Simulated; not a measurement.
# Simulated STM of Au(110)-(2x1)-Cu surface alloy, part 3 of 3

What would an STM show on Au(110)-(2x1)-Cu surface alloy at several biases?

Plane-wave DFT, PBE-D3(BJ), built-in PAW (the session's first sound run).

So far, work function, upper face (eV): step 2 (relaxation) 4.73.

## 3. Band densities for the images (continued)

Level of this step: plane-wave DFT, PBE-D3(BJ), built-in PAW; Tersoff-Hamann images.

Band density in the cb plane at fractional x = 0.000, with atoms of Au and Cu within 0.2 Å of it.

Values in units of 1e-1 Å⁻³, 8 rows by 16 columns, each cell a mean:
```
0.0 0.1 0.4 0.7 0.1 0.5 0.7 0.1 0.6 0.5 0.2 0.0 0.0 0.0 0.0 0.0
0.0 0.1 0.2 0.2 0.1 0.1 0.1 0.1 0.1 0.2 0.1 0.0 0.0 0.0 0.0 0.0
0.0 0.1 0.2 0.2 0.1 0.1 0.2 0.1 0.2 0.2 0.1 0.0 0.0 0.0 0.0 0.0
0.0 0.1 0.5 0.9 0.1 0.8 1.1 0.2 5.6 1.3 0.1 0.0 0.0 0.0 0.0 0.0
0.0 0.1 0.4 0.7 0.1 0.6 0.7 0.2 3.0 0.8 0.1 0.0 0.0 0.0 0.0 0.0
0.0 0.1 0.2 0.2 0.1 0.1 0.1 0.1 0.1 0.1 0.1 0.0 0.0 0.0 0.0 0.0
0.0 0.1 0.2 0.2 0.1 0.2 0.2 0.1 0.2 0.2 0.1 0.0 0.0 0.0 0.0 0.0
0.0 0.1 0.6 1.0 0.1 0.8 1.0 0.1 0.8 0.7 0.2 0.0 0.0 0.0 0.0 0.0
```
Columns run along c (16.0 Å, from fractional 0.24 to 0.93 of the cell), rows up along b (5.8 Å). Atoms in or near the plane, at fractional coordinates: Au at (0.37, 0.00), Au at (0.37, 0.50), Au at (0.50, 0.00), Au at (0.50, 0.50), Au at (0.62, 0.00), Cu at (0.61, 0.50).

By hand: a state at energy E under a flat barrier decays with κ = 0.512 √(barrier in eV) Å⁻¹. For the window at +0.05 V the mean barrier is 4.73 − (+0.03) = 4.70 eV, so κ = 1.11 Å⁻¹ for states at the zone centre; the fit gives 1.10 Å⁻¹. The two agree.

Over the biases and setpoints the corrugation runs from 0.31 to 2.4 Å.

## 4. A changed input

A run with a changed input: it repeats the earlier run that gave the images with kpoints.mp_grid.grid from [14, 10, 1] to [4, 3, 1]; its output block differs too.

input.yaml

```yaml
crystal:
  lattice:
    - [4.08, 0.0, 0.0]
    - [0.0, 5.7699913345, 0.0]
    - [0.0, 0.0, 23.0699913345]
  atoms:
    - { symbol: Au, position: [0.0, 0.0, 0.3684440049] }
    - { symbol: Au, position: [0.0, 0.5, 0.3684440049] }
    - { symbol: Au, position: [0.5, 0.25, 0.4309710259] }
    - { symbol: Au, position: [0.5, 0.75, 0.4309710259] }
    - { symbol: Au, position: [0.0, 0.0, 0.4951575885] }
    - { symbol: Au, position: [0.0, 0.5, 0.4951196459] }
    - { symbol: Au, position: [0.5, 0.2560236681, 0.5657977141] }
    - { symbol: Au, position: [0.5, 0.7439763319, 0.5657977141] }
    - { symbol: Au, position: [0.0, 0.0, 0.6181423116] }
    - { symbol: Cu, position: [0.0, 0.5, 0.6080809797] }
kpoints:
  mp_grid: { grid: [4, 3, 1] }
hamiltonian:
  xc: pbe
  dispersion: d3bj
scf:
  occupations: { method: fermi_dirac, width: 0.05 }
  convergence: { dr2_threshold: 1.0e-09 }
  n_extra_bands: 22
efield:
  axis: 3
  dipole_correction: true
  ramp_position: 0.97
  ramp_width: 0.06
output:
  band_densities: [{ e_range: [-0.4, 0] }, { e_range: [0, 0.4] }]
  write_potential: true
  write_density: true
  volumetric_format: npy
```

Started as:

```bash
dft run input.yaml --threads 4 --pin off --max-ram 6144MiB --backend cpu --events-out ev --progress --plain --runs-dir out
```

Numbers of over 12 decimals in the logs are rounded to 6 here.

Output:

```text
[...]
Crystal: 10 atoms, lattice volume = 543.104 Å³
Basis set: ecut = 420 eV, 10563 PW (Γ)
Bands: 117, of which v1, the nominal top of the filled ones, is band 95 counted from 1 (94 counted from 0)
Symmetry: 4 space group operations
[...]
k-points: 6 of 12
[...]
SCF iter   1: F=—  HF=-124970.607839 eV  |F-HF|=—  |Δ(HF+E_count)|=         —  Δρ=2.92e-3  dr2=1.99e-1  ethr=1.77e-3  p=0.018 e·Å  D=6.05e-3 V/Å  ΔV_dip=-0.14 eV  dr2_dipole=1.30e-3  V_vac-E_F(+/−)=4.44/4.58 eV  ⟨swp⟩=6.5  Hψ=2839  notcnv=0  defer=50
[...]
SCF iter  11: F=-124970.611877 eV  HF=-124970.611877 eV  |F-HF|=6.69e-10  |Δ(HF+E_count)|=   7.90e-9  Δρ=4.29e-7  dr2=9.46e-10  ethr=1.00e-12  p=0.031 e·Å  D=1.05e-2 V/Å  ΔV_dip=-0.24 eV  dr2_dipole=3.18e-11  V_vac-E_F(+/−)=4.72/4.96 eV  ⟨swp⟩=18.2  Hψ=3285  notcnv=0
SCF 1 converged in 11 iterations: F = -124970.611877 eV  dr2 = 9.46e-10
[...]
SCF converged after 11 iterations
Free energy (F): -124970.611877 eV
[...]
Internal energy: -124970.584627 eV  (E = F + TS)
E sigma→0 (E₀):  -124970.598252 eV
Entropy (-TS):   -0.027250 eV (-2.725 meV/atom)
Fermi energy:    2.808939 eV
Dipole field:    D = 0.010466 V/Å  (p = 0.031412 e·Å, saw-weighted, corrected)
Work function:   Φ+ = 4.7193 eV   Φ− = 4.9608 eV
[...]
--- Band table (eV; the first three rows and the last of 6) ---
  k-point 0: bands = [... 91 lower, 1.4774, 1.5864, 2.7357, 2.8001, 3.1777, 3.4655, 3.6444, 4.5876, ... 18 higher]
  k-point 1: bands = [... 91 lower, 1.1991, 1.2396, 1.4256, 1.8297, 2.7632, 3.9605, 5.4835, 5.9841, ... 18 higher]
  k-point 2: bands = [... 91 lower, 1.3660, 1.6979, 2.3141, 2.9462, 3.0040, 3.8300, 4.2901, 4.4092, ... 18 higher]
  k-point 5: bands = [... 91 lower, 1.3616, 1.8219, 1.9587, 2.1393, 2.4535, 3.2141, 3.7401, 3.9142, ... 18 higher]
--- Band densities, each state counted as filled ---
  window                                       electrons  max residual (eV)  cut levels
  e_range: [-0.4, 0]                            1.000000             3.0e-6           0
  e_range: [0, 0.4]                             1.166667             7.6e-6           0
```

Elapsed: 15 s, on 4 threads of Arm Neoverse V2, shared host; peak memory 1.5 GiB; 58 s of CPU time.

```tsv
quantity	this run	earlier run	difference
work function, upper face (eV)	4.719	4.726	-0.0063
work function, lower face (eV)	4.961	4.969	-0.0081
dipole along the normal (e·Å)	0.03141	0.03164	-2.3e-4
decay constant at -0.4 V (Å⁻¹)	1.270	1.255	0.015
corrugation at -0.4 V, setpoint from 3 Å (Å)	0.4900	0.6065	-0.12
decay constant at +0.4 V (Å⁻¹)	1.089	1.255	-0.17
corrugation at +0.4 V, setpoint from 3 Å (Å)	0.6083	0.6422	-0.034
```

What moves beyond 0.01 in its unit (for the dipole 0.5 % and 5e-5 e·Å, for corrugations under 0.1 Å a tenth of their size): decay constant at +0.4 V (-0.166 Å⁻¹), corrugation at -0.4 V, setpoint from 3 Å (-0.117 Å), corrugation at +0.4 V, setpoint from 3 Å (-0.0339 Å), decay constant at -0.4 V (+0.0149 Å⁻¹) and dipole along the normal (-0.00023 e·Å).

The change shows in the results, which are not taken further.

## 5. The same run with other settings

This step: plane-wave DFT, PBE-D3(BJ), built-in PAW; Tersoff-Hamann images, but for the change named below.

Another changed input: it repeats the earlier run that gave the images with hamiltonian.pseudopotentials to kind: nc, accuracy: standard; its output block differs too.

input.yaml: that of step 4 with these lines changed.

```diff
@@ -17,3 +17,3 @@
 kpoints:
-  mp_grid: { grid: [4, 3, 1] }
+  mp_grid: { grid: [14, 10, 1] }
 hamiltonian:
@@ -21,2 +21,3 @@
   dispersion: d3bj
+  pseudopotentials: { kind: nc, accuracy: standard }
 scf:
```

Output:

```text
scf.n_extra_bands = 22 over 95 filled bands (N_el = 190.0): the run solves 117 bands
Engine: dft, aarch64-unknown-linux-gnu
Pseudopotentials: kind: nc
Pseudopotential: Au, nc, valence charge 19, recommended cutoff 1034.032677 eV (normal), Au.nc.paw (PseudoDojo's, or run here from an input of PseudoDojo's; its table is named by hamiltonian.pseudopotentials.accuracy)
Pseudopotential: Cu, nc, valence charge 19, recommended cutoff 1251.723767 eV (normal), Cu.nc.paw (PseudoDojo's, or run here from an input of PseudoDojo's; its table is named by hamiltonian.pseudopotentials.accuracy)
Functional definition: PBE
  parameter kappa = 0.804
  parameter beta = 0.066725
  exchange = pbe_x(kappa = kappa, mu = beta*pi^2/3)
  correlation = pbe_c(beta = beta)
name one with --spill-dir DIR, on a local disk that has 1.15 GiB free on top of a fifth of its size, which is kept free (a 1 TiB disk: 205.95 GiB free)
with nothing else changed it takes a maximum of at least 6.26 GiB, with nothing to spare, and 6.88 GiB leaves up to a tenth: --max-ram 6.88GiB where that set the maximum, else more of the term that did, and with no share typed, where 6.88 GiB is over 0.88 of the host's memory or its container's limit, a share of 0.88 or more that holds the maximum too (--max-ram-frac F), where one does; The budget is ten elevenths of [...]
```

The job ended after 1.4 s (4 threads; peak memory 0.4 GiB).

The program refused the input before any cycle.

## 6. Summary of results

```yaml
work_function: 4.73 eV
filled_states_sample_bias_minus_0p05_v_setpoint_the_mean_density_at_3_a: corrugation 0.85 Å, highest over Au
filled_states_sample_bias_minus_0p05_v_setpoint_the_mean_density_at_4p5_a: corrugation 0.67 Å, highest over Au
filled_states_sample_bias_minus_0p4_v_setpoint_the_mean_density_at_3_a: corrugation 0.61 Å, highest over Au
filled_states_sample_bias_minus_0p4_v_setpoint_the_mean_density_at_4p5_a: corrugation 0.41 Å, highest over Au
filled_states_sample_bias_minus_1p2_v_setpoint_the_mean_density_at_3_a: corrugation 0.56 Å, highest over Au
filled_states_sample_bias_minus_1p2_v_setpoint_the_mean_density_at_4p5_a: corrugation 0.31 Å, highest over Au
empty_states_sample_bias_plus_0p05_v_setpoint_the_mean_density_at_4p5_a: corrugation 2.4 Å, highest over Au
empty_states_sample_bias_plus_0p4_v_setpoint_the_mean_density_at_3_a: corrugation 0.64 Å, highest over Au
empty_states_sample_bias_plus_0p4_v_setpoint_the_mean_density_at_4p5_a: corrugation 0.50 Å, highest over Au
empty_states_sample_bias_plus_1p2_v_setpoint_the_mean_density_at_3_a: corrugation 0.66 Å, highest over Au
empty_states_sample_bias_plus_1p2_v_setpoint_the_mean_density_at_4p5_a: corrugation 0.32 Å, highest over Au
```

**Reading.** The bright spots lie over Au in the filled states and over Au in the empty states, with corrugations from 0.31 to 2.4 Å. Between 3 and 5 Å the density falls as exp(−2κz) with κ from 1.04 to 1.26 Å⁻¹, so the current drops by a factor of 7.9 to 12 per ångström. Windows of 0.1 eV or less hold few states of the mesh, so their images are sensitive to sampling. The Tersoff-Hamann model takes an s-wave tip and leaves out forces between tip and sample. The in-plane cell was held at the value typed in, not relaxed. Spin-orbit coupling is left out, which matters for the bands of elements this heavy.

[Logs are printed without paths, hosts, clocks, repeated set-up lines and the standing remarks that a program may print on its own settings, such as how far it seeks lower states.]

[Hosts, paths, dates, database ids (printed as entryN), source tags and the programs' standing remarks are cut or masked in the printed files.]
